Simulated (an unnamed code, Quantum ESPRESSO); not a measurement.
# SrTl (Pm-3m): electron-phonon coupling

Aim: phonons of metallic SrTl (Pm-3m) and how strongly they couple to the electrons.

Program: Quantum ESPRESSO 7.5. Level of theory: DFT LDA, scalar-relativistic, plane waves, PseudoDojo norm-conserving pseudopotentials. Results are calculated unless marked as measured.

The database entry behind the starting cell is an old determination (1933), so it need not match the best structure at ambient conditions.

### 1. The starting structure

Symmetry: Pm-3m, No. 221, cubic system. The conventional cell has a = 4.032 Å, b = 4.032 Å, c = 4.032 Å, α = 90.00°, β = 90.00°, γ = 90.00°. Nearest to Sr lie 8 Tl at 3.49 Å. Nearest to Tl lie 8 Sr at 3.49 Å. Farther neighbours are not listed.

### 2. A probe with smearing

A cheap run with smearing and empty bands tells whether the crystal has a gap, which decides between fixed occupations and smearing later on.

File probe.in:

```
&CONTROL
  calculation = 'scf'
  prefix      = 'x'
  outdir      = './tmp'
  pseudo_dir  = './pseudo'
  tprnfor     = .true.
  tstress     = .true.
  verbosity   = 'high'
/
&SYSTEM
  ibrav       = 0
  nat         = 2
  ntyp        = 2
  ecutwfc     = 68.0
  occupations = 'smearing'
  smearing    = 'gaussian'
  degauss     = 0.01
/
&ELECTRONS
  conv_thr         = 1.0d-07
  mixing_beta      = 0.7
  electron_maxstep = 100
/
ATOMIC_SPECIES
 Sr     87.6200  Sr.upf
 Tl    204.3800  Tl.upf
CELL_PARAMETERS angstrom
     4.032000000    0.000000000    0.000000000
     0.000000000    4.032000000    0.000000000
     0.000000000    0.000000000    4.032000000
ATOMIC_POSITIONS crystal
 Sr     0.000000000   0.000000000   0.000000000
 Tl     0.500000000   0.500000000   0.500000000
K_POINTS automatic
 4 4 4 0 0 0
```

On the command line:

```console
OMP_NUM_THREADS=1 mpirun -n 4 pw.x -nk 4 -in probe.in > probe.out
```

Log:

```text
[banners, grids, parts of the stress and lines that vanish by symmetry left out]
Program PWSCF v.7.5
     Message from routine setup:
     using ibrav=0 with symmetry is DISCOURAGED, use correct ibrav instead
[...]
kinetic-energy cutoff     =      68.0000  Ry
     charge density cutoff     =     272.0000  Ry
     scf convergence threshold =      1.0E-07
[...]
Exchange-correlation= SLA  PW   NOGX NOGC
                           (   1   4   0   0   0   0   0)
[...]
48 Sym. Ops., with inversion, found
[...]
(     0          1          0      )
                  (     0          0          1      )
[...]
(  0.0000000  1.0000000  0.0000000 )
                  (  0.0000000  0.0000000  1.0000000 )
[...]
(     0         -1          0      )
                  (     0          0          1      )
[...]
(  0.0000000 -1.0000000  0.0000000 )
[...]
(     0          0          1      )
                  (     1          0          0      )
[...]
( -1.0000000  0.0000000  0.0000000 )
                  (  0.0000000  1.0000000  0.0000000 )
[...]
number of k points=    10  Gaussian smearing, width (Ry)=  0.0100
[...]
End of self-consistent calculation
[...]
the Fermi energy is     8.8568 ev
!    total energy              =    -189.95162214 Ry
[...]
convergence has been achieved in   5 iterations
[...]
atom    1 type  1   force =     0.00000000    0.00000000    0.00000000
     atom    2 type  2   force =     0.00000000    0.00000000    0.00000000
[...]
Total force =     0.000000     Total SCF correction =     0.000000
[...]
total   stress  (Ry/bohr**3)                   (kbar)     P=      -18.29
[...]
XML data file, charge density, pseudopotentials, collected wavefunctions

   JOB DONE.
```

The job ended after 2.5 s (4 MPI ranks of Arm Neoverse V2, shared host).

Read from the output:

```yaml
volume_per_atom: 32.77 Å³
pressure: -1.829 GPa
gap_on_the_k_mesh: 0 eV
```

No gap opens on this mesh, so smearing is kept; the start stands at -1.8 GPa.

### 3. Relaxation

Frequencies change by per cents with a per cent of volume, so the structure is first brought to rest at this level of theory.

File relax.in:

```
&CONTROL
  calculation   = 'vc-relax'
  prefix        = 'x'
  outdir        = './tmp'
  pseudo_dir    = './pseudo'
  tprnfor       = .true.
  tstress       = .true.
  forc_conv_thr = 2.0d-05
  etot_conv_thr = 1.0d-07
  nstep         = 40
/
&SYSTEM
  ibrav       = 0
  nat         = 2
  ntyp        = 2
  ecutwfc     = 68.0
  occupations = 'smearing'
  smearing    = 'gaussian'
  degauss     = 0.02
/
&ELECTRONS
  conv_thr         = 1.0d-11
  mixing_beta      = 0.7
  electron_maxstep = 100
/
&IONS
/
&CELL
  press_conv_thr = 0.2
/
ATOMIC_SPECIES
 Sr     87.6200  Sr.upf
 Tl    204.3800  Tl.upf
CELL_PARAMETERS angstrom
     4.032000000    0.000000000    0.000000000
     0.000000000    4.032000000    0.000000000
     0.000000000    0.000000000    4.032000000
ATOMIC_POSITIONS crystal
 Sr     0.000000000   0.000000000   0.000000000
 Tl     0.500000000   0.500000000   0.500000000
K_POINTS automatic
 8 8 8 0 0 0
```

On the command line:

```console
OMP_NUM_THREADS=1 mpirun -n 4 pw.x -nk 4 -in relax.in > relax.out
```

Log:

```text
[banners, grids, parts of the stress and lines that vanish by symmetry left out]
[banner, memory and clock lines left out]
Program PWSCF v.7.5

[...]
kinetic-energy cutoff     =      68.0000  Ry
     charge density cutoff     =     272.0000  Ry
     scf convergence threshold =      1.0E-11
[...]
energy convergence thresh.=      1.0E-07
     force convergence thresh. =      2.0E-05
     press convergence thresh. =      2.0E-01
     Exchange-correlation= SLA  PW   NOGX NOGC
                           (   1   4   0   0   0   0   0)
[...]
48 Sym. Ops., with inversion, found
[...]
number of k points=    35  Gaussian smearing, width (Ry)=  0.0200
[...]
End of self-consistent calculation
[...]
the Fermi energy is     8.9448 ev
!    total energy              =    -189.96868566 Ry
[...]
convergence has been achieved in   9 iterations
[...]
atom    1 type  1   force =     0.00000000    0.00000000    0.00000000
     atom    2 type  2   force =     0.00000000    0.00000000    0.00000000
     Total force =     0.000000     Total SCF correction =     0.000000
[...]
total   stress  (Ry/bohr**3)                   (kbar)     P=      -18.53
[...]
number of bfgs steps    =   0
[...]
CELL_PARAMETERS (angstrom)
[...]
ATOMIC_POSITIONS (crystal)
Sr               0.0000000000        0.0000000000        0.0000000000
Tl               0.5000000000        0.5000000000        0.5000000000
[...]
New effective cutoffs (rho, wfc):  272.36   68.41
[...]
End of self-consistent calculation
[...]
the Fermi energy is     9.0538 ev
!    total energy              =    -189.96917498 Ry
[...]
convergence has been achieved in   7 iterations
[...]
atom    1 type  1   force =     0.00000000    0.00000000    0.00000000
     atom    2 type  2   force =     0.00000000    0.00000000    0.00000000
     Total force =     0.000000     Total SCF correction =     0.000000
[...]
total   stress  (Ry/bohr**3)                   (kbar)     P=      -15.99
[...]
number of bfgs steps    =   1
[...]
WARNING: bfgs curvature condition failed, Theta= 0.933
[...]
CELL_PARAMETERS (angstrom)
[...]
ATOMIC_POSITIONS (crystal)
Sr               0.0000000000        0.0000000000        0.0000000000
Tl               0.5000000000        0.5000000000        0.5000000000
[...]
New effective cutoffs (rho, wfc):  274.96   69.06
[...]
End of self-consistent calculation
[...]
the Fermi energy is     9.2203 ev
!    total energy              =    -189.96976491 Ry
[...]
convergence has been achieved in   9 iterations
[...]
atom    1 type  1   force =     0.00000000    0.00000000    0.00000000
     atom    2 type  2   force =     0.00000000    0.00000000    0.00000000
     Total force =     0.000000     Total SCF correction =     0.000000
[...]
total   stress  (Ry/bohr**3)                   (kbar)     P=      -11.94
[...]
number of bfgs steps    =   2
[...]
CELL_PARAMETERS (angstrom)
[...]
ATOMIC_POSITIONS (crystal)
[...]
New effective cutoffs (rho, wfc):  278.93   70.06
[...]
End of self-consistent calculation
[...]
the Fermi energy is     9.4765 ev
!    total energy              =    -189.97030702 Ry
[...]
CELL_PARAMETERS (angstrom)
[...]
ATOMIC_POSITIONS (crystal)
[...]
New effective cutoffs (rho, wfc):  282.05   70.85
[...]
End of self-consistent calculation
[...]
the Fermi energy is     9.6797 ev
!    total energy              =    -189.97042536 Ry
[...]
convergence has been achieved in   9 iterations
[...]
atom    1 type  1   force =     0.00000000    0.00000000    0.00000000
     atom    2 type  2   force =     0.00000000    0.00000000    0.00000000
     Total force =     0.000000     Total SCF correction =     0.000000
[...]
total   stress  (Ry/bohr**3)                   (kbar)     P=        0.39
[...]
number of bfgs steps    =   4
[...]
CELL_PARAMETERS (angstrom)
[...]
ATOMIC_POSITIONS (crystal)
[...]
New effective cutoffs (rho, wfc):  281.84   70.79
[...]
End of self-consistent calculation
[...]
the Fermi energy is     9.6657 ev
!    total energy              =    -189.97042597 Ry
[...]
convergence has been achieved in   7 iterations
[...]
atom    1 type  1   force =     0.00000000    0.00000000    0.00000000
     atom    2 type  2   force =     0.00000000    0.00000000    0.00000000
     Total force =     0.000000     Total SCF correction =     0.000000
[...]
total   stress  (Ry/bohr**3)                   (kbar)     P=       -0.01
[...]
number of bfgs steps    =   5
[...]
small trust_radius: resetting bfgs history
[...]
CELL_PARAMETERS (angstrom)
[...]
ATOMIC_POSITIONS (crystal)
[...]
New effective cutoffs (rho, wfc):  281.84   70.79
[...]
End of self-consistent calculation
[...]
the Fermi energy is     9.6658 ev
!    total energy              =    -189.97042597 Ry
[...]
convergence has been achieved in   3 iterations
[...]
atom    1 type  1   force =     0.00000000    0.00000000    0.00000000
     atom    2 type  2   force =     0.00000000    0.00000000    0.00000000
     Total force =     0.000000     Total SCF correction =     0.000000
[...]
total   stress  (Ry/bohr**3)                   (kbar)     P=       -0.01
[...]
bfgs converged in   7 scf cycles and   6 bfgs steps
[...]
End of BFGS Geometry Optimization
     Final enthalpy           =    -189.9704259719 Ry
     File ./tmp/x.bfgs deleted, as requested
[...]
CELL_PARAMETERS (angstrom)
[...]
ATOMIC_POSITIONS (crystal)
Sr               0.0000000000        0.0000000000        0.0000000000
Tl               0.5000000000        0.5000000000        0.5000000000
[...]
Final scf calculation at the relaxed structure.
[...]
kinetic-energy cutoff     =      68.0000  Ry
     charge density cutoff     =     272.0000  Ry
     scf convergence threshold =      1.0E-13
[...]
press convergence thresh. =      2.0E-01
     Exchange-correlation= SLA  PW   NOGX NOGC
                           (   1   4   0   0   0   0   0)
[...]
48 Sym. Ops., with inversion, found
[...]
number of k points=    35  Gaussian smearing, width (Ry)=  0.0200
[...]
c_bands:  1 eigenvalues not converged
     c_bands:  1 eigenvalues not converged
     c_bands:  1 eigenvalues not converged
     c_bands:  1 eigenvalues not converged
     c_bands:  1 eigenvalues not converged
     c_bands:  2 eigenvalues not converged
     c_bands:  1 eigenvalues not converged
[...]
End of self-consistent calculation
[...]
the Fermi energy is     9.6658 ev
!    total energy              =    -189.97041590 Ry
[...]
convergence has been achieved in  11 iterations
[...]
atom    1 type  1   force =     0.00000000    0.00000000    0.00000000
     atom    2 type  2   force =     0.00000000    0.00000000    0.00000000
     Total force =     0.000000     Total SCF correction =     0.000000
[...]
total   stress  (Ry/bohr**3)                   (kbar)     P=       -0.08
[...]
XML data file, charge density, pseudopotentials, collected wavefunctions
```

The job ended after 44 s (4 MPI ranks).

Relaxation path:

```csv
step,energy less that of the first step (eV),largest force (eV/Å),pressure (GPa),volume (Å³)
1,0.0000,0.0000,-1.85,65.55
2,-0.0067,0.0000,-1.60,64.93
3,-0.0147,0.0000,-1.19,64.01
4,-0.0221,0.0000,-0.53,62.65
5,-0.0237,0.0000,0.04,61.61
6,-0.0237,0.0000,0.00,61.68
7,-0.0237,0.0000,0.00,61.68
8,-0.0235,0.0000,-0.01,61.68
```

```csv
"conventional cell, symmetrised",before,after,change
a (Å),4.032,3.951,-2.0 %
b (Å),4.032,3.951,-2.0 %
c (Å),4.032,3.951,-2.0 %
volume (Å³/atom),32.77,30.84,-5.9 %
```

The relaxed structure:

```cif
data_structure
_symmetry_space_group_name_H-M 'P 1'
_symmetry_Int_Tables_number 1
_cell_length_a 3.9511
_cell_length_b 3.9511
_cell_length_c 3.9511
_cell_angle_alpha 90.000
_cell_angle_beta 90.000
_cell_angle_gamma 90.000
_cell_volume 61.68
loop_
_atom_site_label
_atom_site_type_symbol
_atom_site_fract_x
_atom_site_fract_y
_atom_site_fract_z
_atom_site_occupancy
Sr1 Sr 0.00000 0.00000 0.00000 1
Tl2 Tl 0.50000 0.50000 0.50000 1
```

The last row of the table of steps is pw.x's closing run on a basis chosen anew for the final cell, so its energy can jump.

Read from the output:

```
volume per atom : 30.84 Å³
pressure        : -0.008 GPa
```

The volume changes by -5.9 % from the cell with which this run began.

### 4. Self-consistent run for the response

Perturbation theory inherits every error of the wavefunctions, so the threshold is set near the limit of the arithmetic. Smearing stays on, as the first look found no gap above 0.3 eV.

File scf.in:

```
&CONTROL
  calculation = 'scf'
  prefix      = 'x'
  outdir      = './tmp'
  pseudo_dir  = './pseudo'
  tprnfor     = .true.
  tstress     = .true.
/
&SYSTEM
  ibrav       = 0
  nat         = 2
  ntyp        = 2
  ecutwfc     = 68.0
  occupations = 'smearing'
  smearing    = 'gaussian'
  degauss     = 0.02
/
&ELECTRONS
  conv_thr         = 1.0d-12
  mixing_beta      = 0.7
  electron_maxstep = 100
/
ATOMIC_SPECIES
 Sr     87.6200  Sr.upf
 Tl    204.3800  Tl.upf
CELL_PARAMETERS angstrom
     3.951134047    0.000000000    0.000000000
     0.000000000    3.951134047    0.000000000
     0.000000000    0.000000000    3.951134047
ATOMIC_POSITIONS crystal
 Sr     0.000000000   0.000000000   0.000000000
 Tl     0.500000000   0.500000000   0.500000000
K_POINTS automatic
 8 8 8 0 0 0
```

On the command line:

```console
OMP_NUM_THREADS=1 mpirun -n 4 pw.x -nk 4 -in scf.in > scf.out
```

Log:

```text
[banners, grids, parts of the stress and lines that vanish by symmetry left out]
[banner, memory and clock lines left out]
Program PWSCF v.7.5

[...]
kinetic-energy cutoff     =      68.0000  Ry
     charge density cutoff     =     272.0000  Ry
     scf convergence threshold =      1.0E-12
[...]
Exchange-correlation= SLA  PW   NOGX NOGC
                           (   1   4   0   0   0   0   0)
[...]
48 Sym. Ops., with inversion, found
[...]
number of k points=    35  Gaussian smearing, width (Ry)=  0.0200
[...]
End of self-consistent calculation
[...]
the Fermi energy is     9.6658 ev
!    total energy              =    -189.97041590 Ry
[...]
convergence has been achieved in   9 iterations
[...]
atom    1 type  1   force =     0.00000000    0.00000000    0.00000000
     atom    2 type  2   force =     0.00000000    0.00000000    0.00000000
     Total force =     0.000000     Total SCF correction =     0.000000
[...]
total   stress  (Ry/bohr**3)                   (kbar)     P=       -0.08
[...]
XML data file, charge density, pseudopotentials, collected wavefunctions
```

Wall time 7 s (4 MPI ranks).

The cell stands at -0.008 GPa, close enough for phonons.

### 5. Levels on a dense mesh

The coupling is a sum over pairs of states at the Fermi level and needs a much denser mesh than the density does.

scf_fit.in, as its differences from scf.in of step 4:

```diff
@@ -16,5 +16,6 @@
   degauss     = 0.02
+  la2F        = .true.
 /
 &ELECTRONS
-  conv_thr         = 1.0d-12
+  conv_thr         = 1.0d-10
   mixing_beta      = 0.7
@@ -33,2 +34,2 @@
 K_POINTS automatic
- 8 8 8 0 0 0
+ 16 16 16 0 0 0
```

On the command line:

```console
OMP_NUM_THREADS=1 mpirun -n 4 pw.x -nk 4 -in scf_fit.in > scf_fit.out
```

Log:

```text
[banners, grids, parts of the stress and lines that vanish by symmetry left out]
[banner, memory and clock lines left out]
Program PWSCF v.7.5

[...]
kinetic-energy cutoff     =      68.0000  Ry
     charge density cutoff     =     272.0000  Ry
     scf convergence threshold =      1.0E-10
[...]
Exchange-correlation= SLA  PW   NOGX NOGC
                           (   1   4   0   0   0   0   0)
[...]
48 Sym. Ops., with inversion, found
[...]
number of k points=   165  Gaussian smearing, width (Ry)=  0.0200
[...]
End of self-consistent calculation
[...]
the Fermi energy is     9.6825 ev
!    total energy              =    -189.96989656 Ry
[...]
convergence has been achieved in   8 iterations
[...]
atom    1 type  1   force =     0.00000000    0.00000000    0.00000000
     atom    2 type  2   force =     0.00000000    0.00000000    0.00000000
     Total force =     0.000000     Total SCF correction =     0.000000
[...]
total   stress  (Ry/bohr**3)                   (kbar)     P=        0.12
[...]
XML data file, charge density, pseudopotentials, collected wavefunctions
```

It took 26 s on 4 MPI ranks.

This step gave:

```
pressure : 0.01200 GPa
```

### 6. Self-consistent run for the response

The run on the dense mesh left its levels for the electron-phonon sums; ph.x needs the ground state on the coarse mesh, so pw.x runs once more in the same folder.

scf.in is that of step 4.

On the command line:

```console
OMP_NUM_THREADS=1 mpirun -n 4 pw.x -nk 4 -in scf.in > scf.out
```

Log:

```text
[banners, grids, parts of the stress and lines that vanish by symmetry left out]
[banner, memory and clock lines left out]
Program PWSCF v.7.5

[...]
kinetic-energy cutoff     =      68.0000  Ry
     charge density cutoff     =     272.0000  Ry
     scf convergence threshold =      1.0E-12
[...]
Exchange-correlation= SLA  PW   NOGX NOGC
                           (   1   4   0   0   0   0   0)
[...]
48 Sym. Ops., with inversion, found
[...]
number of k points=    35  Gaussian smearing, width (Ry)=  0.0200
[...]
End of self-consistent calculation
[...]
the Fermi energy is     9.6658 ev
!    total energy              =    -189.97041590 Ry
[...]
convergence has been achieved in   9 iterations
[...]
atom    1 type  1   force =     0.00000000    0.00000000    0.00000000
     atom    2 type  2   force =     0.00000000    0.00000000    0.00000000
     Total force =     0.000000     Total SCF correction =     0.000000
[...]
total   stress  (Ry/bohr**3)                   (kbar)     P=       -0.08
[...]
XML data file, charge density, pseudopotentials, collected wavefunctions
```

The job ended after 7 s (4 MPI ranks).

Numbers from this step:

| Quantity | Value |
| --- | --- |
| pressure | -0.008 GPa |

(Continued in part 2 of 4.)

[Host names and launcher messages were left out of these logs when they were recorded.]

[Logs are printed without paths, hosts, clocks, repeated set-up lines and the standing remarks that a program may print on its own settings, such as how far it seeks lower states.]

[Hosts, paths, dates, database ids (printed as entryN), source tags and the programs' standing remarks are cut or masked in the printed files.]
